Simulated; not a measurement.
# Li on Cu(110): change of the work function, part 3 of 5

How does Li on the shortbridge site change the work function of Cu(110) as the layer fills?

Plane-wave DFT, PBE, built-in PAW.

So far, work function, upper face (eV): step 2 (the clean slab) 4.35; step 3 (21 atoms, coverage 0.25 ML, cell 2x2) 2.15.

## Step 4: The covered slab, k-mesh 4×6×1, coverage 0.5 ML

System of this step: Li/Cu(110). The cell holds 22 atoms: 20 Cu and 2 Li. Its edges and angles: a = 7.220 Å, b = 5.105 Å, c = 25.464 Å, α = 90.0°, β = 90.0°, γ = 90.0°. Vacuum lies along c.

Another coverage, to see how the dipoles act on each other as their distance changes.

File input.yaml:

```yaml
crystal:
  lattice:
    - [7.22, 0.0, 0.0]
    - [0.0, 5.1053109602, 0.0]
    - [0.0, 0.0, 25.4635091535]
  atoms:
    - { symbol: Cu, position: [0.0, 0.0, 0.3534469639] }
    - { symbol: Cu, position: [0.25, 0.25, 0.40357076] }
    - { symbol: Cu, position: [0.0, 0.0, 0.4535601873] }
    - { symbol: Cu, position: [0.25, 0.25, 0.5060689866] }
    - { symbol: Cu, position: [0.0, 0.0, 0.5517792491] }
    - { symbol: Cu, position: [0.0, 0.5, 0.3534469639] }
    - { symbol: Cu, position: [0.25, 0.75, 0.40357076] }
    - { symbol: Cu, position: [0.0, 0.5, 0.4535601873] }
    - { symbol: Cu, position: [0.25, 0.75, 0.5060689866] }
    - { symbol: Cu, position: [0.0, 0.5, 0.5517792491] }
    - { symbol: Cu, position: [0.5, 0.0, 0.3534469639] }
    - { symbol: Cu, position: [0.75, 0.25, 0.40357076] }
    - { symbol: Cu, position: [0.5, 0.0, 0.4535601873] }
    - { symbol: Cu, position: [0.75, 0.25, 0.5060689866] }
    - { symbol: Cu, position: [0.5, 0.0, 0.5517792491] }
    - { symbol: Cu, position: [0.5, 0.5, 0.3534469639] }
    - { symbol: Cu, position: [0.75, 0.75, 0.40357076] }
    - { symbol: Cu, position: [0.5, 0.5, 0.4535601873] }
    - { symbol: Cu, position: [0.75, 0.75, 0.5060689866] }
    - { symbol: Cu, position: [0.5, 0.5, 0.5517792491] }
    - { symbol: Li, position: [0.0, 0.25, 0.6465530361] }
    - { symbol: Li, position: [0.5, 0.75, 0.6465530361] }
kpoints:
  mp_grid: { grid: [4, 6, 1] }
hamiltonian:
  xc: pbe
scf:
  occupations: { method: fermi_dirac, width: 0.1 }
  convergence: { dr2_threshold: 1.0e-08 }
efield:
  axis: 3
  dipole_correction: true
  ramp_position: 0.97
  ramp_width: 0.06
relax:
  f_tol: 0.02
  max_steps: 60
  constraints: [{ sites: [0, 1, 5, 6, 10, 11, 15, 16] }]
output:
  bader: true
  dos: { projected: true, e_range: [-8, 4] }
  write_potential: true
  write_density: true
  volumetric_format: npy
```

Run with:

```console
> dft run input.yaml --threads 4 --pin off --max-ram 12288MiB --backend cpu --events-out ev --progress --plain --runs-dir out
```

Numbers of over 12 decimals in the logs are rounded to 6 here.

The program printed:

```text
[...]
Crystal: 22 atoms, lattice volume = 938.594 Å³
Basis set: ecut = 420 eV, 18341 PW (Γ), exchange–correlation on 100×72×360 points (8 copies of the dense FFT grid, shifted against one another)
Bands: 232, of which v1, the nominal top of the filled ones, is band 193 counted from 1 (192 counted from 0)
Symmetry: 8 space group operations
[...]
k-points: 12 of 24
[...]
SCF iter   1: F=—  HF=-132905.892318 eV  |F-HF|=—  |Δ(HF+E_count)|=         —  Δρ=5.38e-3  dr2=8.93e0  ethr=1.77e-3  p=0.574 e·Å  D=1.11e-1 V/Å  ΔV_dip=-2.82 eV  dr2_dipole=4.37e0  V_vac-E_F(+/−)=1.57/4.39 eV  ⟨swp⟩=7.9  Hψ=11884  notcnv=0  defer=139
[...]
SCF iter  14: F=-132905.520015 eV  HF=-132905.520015 eV  |F-HF|=9.59e-8  |Δ(HF+E_count)|=   7.53e-8  Δρ=7.03e-7  dr2=6.77e-9  ethr=2.59e-12  p=0.337 e·Å  D=6.50e-2 V/Å  ΔV_dip=-1.66 eV  dr2_dipole=2.09e-10  V_vac-E_F(+/−)=2.68/4.33 eV  ⟨swp⟩=18.1  Hψ=21285  notcnv=0
SCF 1 converged in 14 iterations: F = -132905.520015 eV  dr2 = 6.77e-9
[...]
relax step   1: F+E_penalty+E_count = -132905.52001499 eV  Δ(F+E_penalty+E_count) = +0.000e0 eV  max|allowed force component| = 4.674e-1 eV/Å  Δτ_max = 0.0000 Å  (14 SCF iters, accepted)
[...]
SCF iter  13: F=-132905.662511 eV  HF=-132905.662511 eV  |F-HF|=4.66e-8  |Δ(HF+E_count)|=   3.32e-9  Δρ=1.02e-6  dr2=9.71e-9  ethr=2.59e-12  p=0.359 e·Å  D=6.92e-2 V/Å  ΔV_dip=-1.76 eV  dr2_dipole=6.19e-12  V_vac-E_F(+/−)=2.57/4.33 eV  ⟨swp⟩=12.9  Hψ=18491  notcnv=0
SCF 2 converged in 13 iterations: F = -132905.662511 eV  dr2 = 9.71e-9
relax step   2: F+E_penalty+E_count = -132905.66251104 eV  Δ(F+E_penalty+E_count) = -1.425e-1 eV  max|allowed force component| = 2.008e-1 eV/Å  Δτ_max = 0.1948 Å  (13 SCF iters, accepted)
SCF iter   1: F=—  HF=-132905.690141 eV  |F-HF|=—  |Δ(HF+E_count)|=         —  Δρ=1.25e-3  dr2=4.59e-2  ethr=1.02e-4  p=0.359 e·Å  D=6.92e-2 V/Å  ΔV_dip=-1.76 eV  dr2_dipole=2.68e-3  V_vac-E_F(+/−)=2.58/4.34 eV  ⟨swp⟩=4.0  Hψ=5771  notcnv=0  defer=178
[...]
SCF iter  13: F=-132905.682187 eV  HF=-132905.682187 eV  |F-HF|=2.62e-8  |Δ(HF+E_count)|=   2.90e-8  Δρ=4.63e-7  dr2=3.48e-9  ethr=2.59e-12  p=0.374 e·Å  D=7.21e-2 V/Å  ΔV_dip=-1.83 eV  dr2_dipole=9.24e-12  V_vac-E_F(+/−)=2.49/4.33 eV  ⟨swp⟩=12.5  Hψ=18118  notcnv=0
SCF 3 converged in 13 iterations: F = -132905.682187 eV  dr2 = 3.48e-9
relax step   3: F+E_penalty+E_count = -132905.68218720 eV  Δ(F+E_penalty+E_count) = -1.968e-2 eV  max|allowed force component| = 1.053e-1 eV/Å  Δτ_max = 0.1391 Å  (13 SCF iters, accepted)
[...]
relax step   4: F+E_penalty+E_count = -132905.68752274 eV  Δ(F+E_penalty+E_count) = -5.336e-3 eV  max|allowed force component| = 4.799e-2 eV/Å  Δτ_max = 0.0280 Å  (10 SCF iters, accepted)
SCF iter   1: F=—  HF=-132905.690155 eV  |F-HF|=—  |Δ(HF+E_count)|=         —  Δρ=5.91e-4  dr2=1.75e-3  ethr=2.72e-6  p=0.370 e·Å  D=7.14e-2 V/Å  ΔV_dip=-1.82 eV  dr2_dipole=4.13e-5  V_vac-E_F(+/−)=2.51/4.33 eV  ⟨swp⟩=3.0  Hψ=5986  notcnv=0  defer=235
[...]
SCF iter   9: F=-132905.688811 eV  HF=-132905.688811 eV  |F-HF|=2.44e-9  |Δ(HF+E_count)|=   4.54e-9  Δρ=8.37e-7  dr2=7.42e-9  ethr=2.59e-12  p=0.370 e·Å  D=7.14e-2 V/Å  ΔV_dip=-1.82 eV  dr2_dipole=7.14e-10  V_vac-E_F(+/−)=2.51/4.33 eV  ⟨swp⟩=10.8  Hψ=19586  notcnv=0
SCF 5 converged in 9 iterations: F = -132905.688811 eV  dr2 = 7.42e-9
[...]
relax step   5: F+E_penalty+E_count = -132905.68881140 eV  Δ(F+E_penalty+E_count) = -1.289e-3 eV  max|allowed force component| = 5.406e-3 eV/Å  Δτ_max = 0.0092 Å  (9 SCF iters, accepted)
[...]
SCF converged after 9 iterations
Free energy (F): -132905.688811 eV
[...]
Internal energy: -132905.355389 eV  (E = F + TS)
E sigma→0 (E₀):  -132905.522100 eV
Entropy (-TS):   -0.333422 eV (-15.156 meV/atom)
Fermi energy:    1.914728 eV
Dipole field:    D = 0.071356 V/Å  (p = 0.370124 e·Å, saw-weighted, corrected)
Work function:   Φ+ = 2.5103 eV   Φ− = 4.3273 eV
[...]
--- Forces (eV/Å), atoms counted from 1 ---
  atom   1  Cu     0.00000000    -0.00186545     0.32951039
  atom   2  Cu    -0.02064987    -0.00000000    -0.32726455
  atom   3  Cu     0.00000000    -0.00122235    -0.00018677
  atom   4  Cu     0.00540612     0.00000000    -0.00305165
  atom   5  Cu     0.00000000    -0.00373652     0.00115474
  atom   6  Cu     0.00000000     0.00186545     0.32951039
  atom   7  Cu     0.02064987    -0.00000000    -0.32726455
  atom   8  Cu     0.00000000     0.00122235    -0.00018677
  atom   9  Cu    -0.00540612    -0.00000000    -0.00305165
  atom  10  Cu     0.00000000     0.00373652     0.00115474
  atom  11  Cu     0.00000000     0.00186545     0.32951039
  atom  12  Cu     0.02064987    -0.00000000    -0.32726455
  atom  13  Cu     0.00000000     0.00122235    -0.00018677
  atom  14  Cu    -0.00540612    -0.00000000    -0.00305165
  atom  15  Cu     0.00000000     0.00373652     0.00115474
  atom  16  Cu     0.00000000    -0.00186545     0.32951039
  atom  17  Cu    -0.02064987    -0.00000000    -0.32726455
  atom  18  Cu     0.00000000    -0.00122235    -0.00018677
  atom  19  Cu     0.00540612     0.00000000    -0.00305165
  atom  20  Cu     0.00000000    -0.00373652     0.00115474
  atom  21  Li    -0.00000000    -0.00000000    -0.00033530
  atom  22  Li    -0.00000000    -0.00000000    -0.00033530
  max |Σ_I F_I| component: 2.19e-5 eV/Å
--- Band table (eV; the first three rows and the last of 12) ---
  k-point 0: bands = [... 189 lower, 1.5267, 1.5661, 1.8220, 1.9196, 2.0182, 2.1759, 2.3193, 2.5515, ... 35 higher]
  k-point 1: bands = [... 189 lower, 1.0112, 1.0944, 1.5787, 1.6972, 1.8960, 2.0073, 2.3502, 2.6831, ... 35 higher]
  k-point 2: bands = [... 189 lower, 1.0442, 1.1282, 1.3156, 1.5723, 1.6225, 2.0603, 2.3282, 2.7697, ... 35 higher]
  k-point 11: bands = [... 189 lower, 0.5225, 1.6937, 1.6937, 1.7481, 1.7481, 3.2831, 3.2831, 3.3438, ... 35 higher]
--- Relaxed structure (5 steps of the walk, 5 accepted, 0 SCFs on fresh bases) ---
  F+E_penalty+E_count = -132905.68881140 eV   max|allowed force component| = 5.406e-3 eV/Å
  atoms:
    - { symbol: Cu, position: [0.0, 0.0, 0.3534469639] }
    - { symbol: Cu, position: [0.25, 0.250000, 0.40357076] }
    - { symbol: Cu, position: [0, -0.00092361, 0.453472] }
    - { symbol: Cu, position: [0.247584, 0.250000, 0.506292] }
    - { symbol: Cu, position: [0, -0.00475885, 0.552025] }
    - { symbol: Cu, position: [0.0, 0.500000, 0.3534469639] }
    - { symbol: Cu, position: [0.25, 0.750000, 0.40357076] }
    - { symbol: Cu, position: [0, 0.500924, 0.453472] }
    - { symbol: Cu, position: [0.252416, 0.750000, 0.506292] }
    - { symbol: Cu, position: [0, 0.504759, 0.552025] }
    - { symbol: Cu, position: [0.5, 0.0, 0.3534469639] }
    - { symbol: Cu, position: [0.750000, 0.250000, 0.40357076] }
    - { symbol: Cu, position: [0.5, 0.00092361, 0.453472] }
    - { symbol: Cu, position: [0.752416, 0.250000, 0.506292] }
    - { symbol: Cu, position: [0.5, 0.00475885, 0.552025] }
    - { symbol: Cu, position: [0.5, 0.500000, 0.3534469639] }
    - { symbol: Cu, position: [0.750000, 0.750000, 0.40357076] }
    - { symbol: Cu, position: [0.5, 0.499076, 0.453472] }
    - { symbol: Cu, position: [0.747584, 0.750000, 0.506292] }
    - { symbol: Cu, position: [0.5, 0.495241, 0.552025] }
    - { symbol: Li, position: [0, 0.250000, 0.634396] }
    - { symbol: Li, position: [0.5, 0.750000, 0.634396] }
--- Bader charges: 22 sites ---
  site symbol  charge [e]  shift [e]
     0     Cu     -0.0033     0.0003
     1     Cu     -0.0142     0.0002
     2     Cu      0.0257     0.0001
     3     Cu     -0.0097     0.0002
     4     Cu     -0.3812     0.0000
     5     Cu     -0.0033     0.0003
     6     Cu     -0.0142     0.0002
     7     Cu      0.0257     0.0001
     8     Cu     -0.0097     0.0002
     9     Cu     -0.3812     0.0000
    10     Cu     -0.0033     0.0003
    11     Cu     -0.0142     0.0002
    12     Cu      0.0257     0.0001
    13     Cu     -0.0096     0.0002
    14     Cu     -0.3812     0.0000
    15     Cu     -0.0033     0.0003
    16     Cu     -0.0142     0.0002
    17     Cu      0.0257     0.0001
    18     Cu     -0.0096     0.0002
    19     Cu     -0.3812     0.0000
    20     Li      0.7655     0.0005
    21     Li      0.7655     0.0005
  estimated error of the sums over rays = 2.2e-4 e
```

It took 11 min on 4 threads of Arm Neoverse V1, shared host; peak memory 5.4 GiB; 45 min of CPU time.

The steps of the relaxation:

| step | energy less that of the first step (eV) | largest force component (eV/Å) |
| --- | --- | --- |
| 1 | 0.0000 | 0.4674 |
| 2 | -0.1425 | 0.2008 |
| 3 | -0.1622 | 0.1053 |
| 4 | -0.1675 | 0.0480 |
| 5 | -0.1688 | 0.0054 |

Forces are held to the 8 operations that the run works with; a distortion that breaks them can't arise in this run.

The atoms that moved most (Å):

| atom | dx | dy | dz | length |
| --- | --- | --- | --- | --- |
| Li21 | 0.000 | 0.000 | -0.310 | 0.310 |
| Li22 | 0.000 | 0.000 | -0.310 | 0.310 |
| Cu20 | 0.000 | -0.024 | 0.006 | 0.025 |
| Cu5 | 0.000 | -0.024 | 0.006 | 0.025 |
| Cu15 | 0.000 | 0.024 | 0.006 | 0.025 |
| Cu10 | 0.000 | 0.024 | 0.006 | 0.025 |
| Cu19 | -0.017 | 0.000 | 0.006 | 0.018 |
| Cu9 | 0.017 | 0.000 | 0.006 | 0.018 |

The relaxed structure:

```xyz
22
Lattice="7.2200 0.0000 0.0000 0.0000 5.1053 0.0000 0.0000 0.0000 25.4635" Properties=species:S:1:pos:R:3
Cu    0.0000    0.0000    9.0000
Cu    1.8050    1.2763   10.2763
Cu    0.0000   -0.0047   11.5470
Cu    1.7876    1.2763   12.8920
Cu    0.0000   -0.0243   14.0565
Cu    0.0000    2.5527    9.0000
Cu    1.8050    3.8290   10.2763
Cu    0.0000    2.5574   11.5470
Cu    1.8224    3.8290   12.8920
Cu    0.0000    2.5770   14.0565
Cu    3.6100    0.0000    9.0000
Cu    5.4150    1.2763   10.2763
Cu    3.6100    0.0047   11.5470
Cu    5.4324    1.2763   12.8920
Cu    3.6100    0.0243   14.0565
Cu    3.6100    2.5527    9.0000
Cu    5.4150    3.8290   10.2763
Cu    3.6100    2.5479   11.5470
Cu    5.3976    3.8290   12.8920
Cu    3.6100    2.5284   14.0565
Li    0.0000    1.2763   16.1539
Li    3.6100    3.8290   16.1539
```

This step gave:

```
energy at zero smearing        : -132905.5221 eV
work function, upper face      : 2.510 eV
work function, lower face      : 4.327 eV
dipole along the normal        : 0.3701 e·Å
step between the vacuum levels : -1.817 eV
```

The density of states has structure finer than the step of the table below, so its rows give means over 0.5 eV, whole bins alone (the curve runs from -8 to 1.98 eV). Peaks (eV: height): -2.80: 107, -2.65: 146, -2.11: 103, -1.86: 101, -1.77: 110, -1.68: 115, -1.62: 134.

Density of states against energy, zero at the Fermi level; means over each step:

energy (eV), density of states (states/eV a cell) and a bar:
```
     -7.5          2 
     -7.0          2 
     -6.5          3 
     -6.0          5 #
     -5.5          4 #
     -5.0          8 ##
     -4.5         22 #######
     -4.0         37 #############
     -3.5         48 #################
     -3.0         68 ########################
     -2.5         67 #######################
     -2.0         85 ##############################
     -1.5         67 ########################
     -1.0          9 ###
     -0.5          7 ##
      0.0          9 ###
      0.5          8 ##
      1.0          9 ###
      1.5          9 ###
```

Projected DOS per atom over height of the atomic layer and energy from the Fermi level. Layers: Cu4 Cu4 Cu4 Cu4 Cu4 Li2 from below.

Values in states/eV, 22 rows by 6 columns, each cell a mean:
```
0.23 0.20 0.22 0.21 0.19 0.42
0.20 0.19 0.14 0.17 0.19 0.38
0.28 0.21 0.17 0.21 0.25 0.64
0.25 0.17 0.21 0.18 0.21 0.57
0.35 0.32 0.33 0.34 0.31 0.48
0.32 0.26 0.22 0.25 0.28 0.23
0.45 0.36 0.35 0.37 0.36 0.16
4.56 2.63 2.32 1.87 1.74 0.20
5.45 3.55 3.41 4.12 4.85 0.10
4.32 2.82 3.18 2.99 4.48 0.12
3.48 3.71 3.90 3.71 4.41 0.09
2.35 3.59 2.45 3.03 3.24 0.04
0.92 2.41 2.04 2.57 1.91 0.03
0.72 1.89 2.42 2.09 0.99 0.03
0.46 0.92 1.59 1.06 0.69 0.03
0.18 0.42 0.50 0.45 0.26 0.01
0.13 0.24 0.18 0.25 0.17 0.01
0.15 0.29 0.28 0.29 0.21 0.01
0.10 0.17 0.15 0.16 0.13 0.01
0.06 0.14 0.20 0.15 0.08 0.00
0.03 0.10 0.16 0.11 0.04 0.00
0.02 0.09 0.14 0.10 0.04 0.00
```
Columns: height of the atomic layer (Å) from 9 to 16.2 (not evenly spaced); rows upwards: energy from the Fermi level (eV) from -7.96 to 1.95.

The relaxation took 5 steps and lowered the energy by 0.17 eV; the largest force on the free atoms ends at 0.0054 eV/Å.

The covered face has 2.51 eV, -1.84 eV against the clean one; the bare back face has moved by +0.03 eV, a measure of how thin the slab is.

## Step 5: The covered slab, k-mesh 8×12×1, coverage 1 ML

System of this step: Li/Cu(110). The cell holds 6 atoms: 5 Cu and 1 Li. Cell: a = 3.610 Å, b = 2.553 Å, c = 25.464 Å, α = 90.0°, β = 90.0°, γ = 90.0°. Vacuum lies along c.

Another coverage, to see how the dipoles act on each other as their distance changes.

input.yaml, the sections that differ from step 4:

```yaml
crystal:
  lattice:
    - [3.61, 0.0, 0.0]
    - [0.0, 2.5526554801, 0.0]
    - [0.0, 0.0, 25.4635091535]
  atoms:
    - { symbol: Cu, position: [0.0, 0.0, 0.3534469639] }
    - { symbol: Cu, position: [0.5, 0.5, 0.40357076] }
    - { symbol: Cu, position: [0.0, 0.0, 0.4535601873] }
    - { symbol: Cu, position: [0.5, 0.5, 0.5060689866] }
    - { symbol: Cu, position: [0.0, 0.0, 0.5517792491] }
    - { symbol: Li, position: [0.0, 0.5, 0.6465530361] }
kpoints:
  mp_grid: { grid: [8, 12, 1] }
relax:
  f_tol: 0.02
  max_steps: 60
  constraints: [{ sites: [0, 1] }]
output:
  bader: true
  write_potential: true
  write_density: true
  volumetric_format: npy
# hamiltonian, scf, efield: as in step 4
```

The program printed:

```text
[...]
Crystal: 6 atoms, lattice volume = 234.648 Å³
Basis set: ecut = 420 eV, 4581 PW (Γ), exchange–correlation on 50×36×360 points (8 copies of the dense FFT grid, shifted against one another)
Bands: 59, of which v1, the nominal top of the filled ones, is band 49 counted from 1 (48 counted from 0)
Symmetry: 4 space group operations
[...]
- { symbol: Li, position: [0.0, 0.500000, 0.637514] }
--- Bader charges: 6 sites ---
  site symbol  charge [e]  shift [e]
     0     Cu     -0.0017     0.0003
     1     Cu     -0.0145     0.0002
     2     Cu      0.0221     0.0001
     3     Cu     -0.0027     0.0002
     4     Cu     -0.6973     0.0004
     5     Li      0.6941     0.0006
  estimated error of the sums over rays = 2.0e-4 e
[key lines of the parts left out:]
SCF converged after 8 iterations
Free energy (F): -33328.733902 eV
Fermi energy:    1.828736 eV
Dipole field:    D = 0.033699 V/Å  (p = 0.043699 e·Å, saw-weighted, corrected)
Work function:   Φ+ = 3.4241 eV   Φ− = 4.2822 eV
```

It took 72 s on 4 threads; peak memory 0.77 GiB; 4.7 min of CPU time.

Step by step:

| step | energy less that of the first step (eV) | largest force component (eV/Å) |
| --- | --- | --- |
| 1 | 0.0000 | 0.4139 |
| 2 | -0.0464 | 0.0728 |
| 3 | -0.0475 | 0.0341 |
| 4 | -0.0476 | 0.0088 |

Forces are held to the 4 operations that the run works with; a distortion that breaks them can't arise in this run.

The atoms that moved most (Å):

| atom | dx | dy | dz | length |
| --- | --- | --- | --- | --- |
| Li6 | 0.000 | 0.000 | -0.230 | 0.230 |
| Cu5 | 0.000 | 0.000 | 0.013 | 0.013 |
| Cu4 | 0.000 | 0.000 | -0.011 | 0.011 |

The relaxed structure:

```xyz
6
Lattice="3.6100 0.0000 0.0000 0.0000 2.5527 0.0000 0.0000 0.0000 25.4635" Properties=species:S:1:pos:R:3
Cu    0.0000    0.0000    9.0000
Cu    1.8050    1.2763   10.2763
Cu    0.0000    0.0000   11.5482
Cu    1.8050    1.2763   12.8757
Cu    0.0000    0.0000   14.0634
Li    0.0000    1.2763   16.2333
```

The relaxation took 4 steps and lowered the energy by 0.048 eV; the largest force on the free atoms ends at 0.0088 eV/Å.

The covered face has 3.42 eV, -0.92 eV against the clean one; the bare back face has moved by -0.02 eV, a measure of how thin the slab is.

## Step 6: Work function against coverage

This step: plane-wave DFT, PBE, built-in PAW; work function against coverage.

The runs are now put side by side.

Numbers from this step:

| Item | Value |
| --- | --- |
| work function of the clean face | 4.346 eV |
| largest change of the work function | -2.192 eV |

Work function of the covered face against coverage:

| coverage (adsorbates/nm²) | work function of the covered face (eV) |
| --- | --- |
| 0.00 | 4.35 |
| 2.71 | 2.15 |
| 5.43 | 2.51 |
| 10.85 | 3.42 |

The dipole per adsorbate comes from the change of the cell's dipole. Coverage, by row:

| coverage (1/nm²) | coverage (ML) | work function (eV) | change (eV) | dipole per adsorbate, positive end outwards (debye) | mean height of the added atoms over the highest substrate atom (Å) |
| --- | --- | --- | --- | --- | --- |
| 2.713 | 0.25 | 2.154 | -2.192 | 2.088 | 1.961 |
| 5.426 | 0.5 | 2.51 | -1.836 | 0.911 | 2.097 |
| 10.85 | 1 | 3.424 | -0.9218 | 0.221 | 2.17 |

[end of part 3 of 5]

[Logs are printed without paths, hosts, clocks, repeated set-up lines and the standing remarks that a program may print on its own settings, such as how far it seeks lower states.]

[Hosts, paths, dates, database ids (printed as entryN), source tags and the programs' standing remarks are cut or masked in the printed files.]

[Maps of the electrostatic potential energy from the program leave out the sawtooth potential of an applied field or a dipole correction, so their vacuum need not be flat; planar profiles and work functions include it.]

[The density of states shown here was stored with 400 of the rows of the run's finer table, so its peaks can read low, often by over a quarter, or be missed, and its means over a window can be off by a tenth or more.]
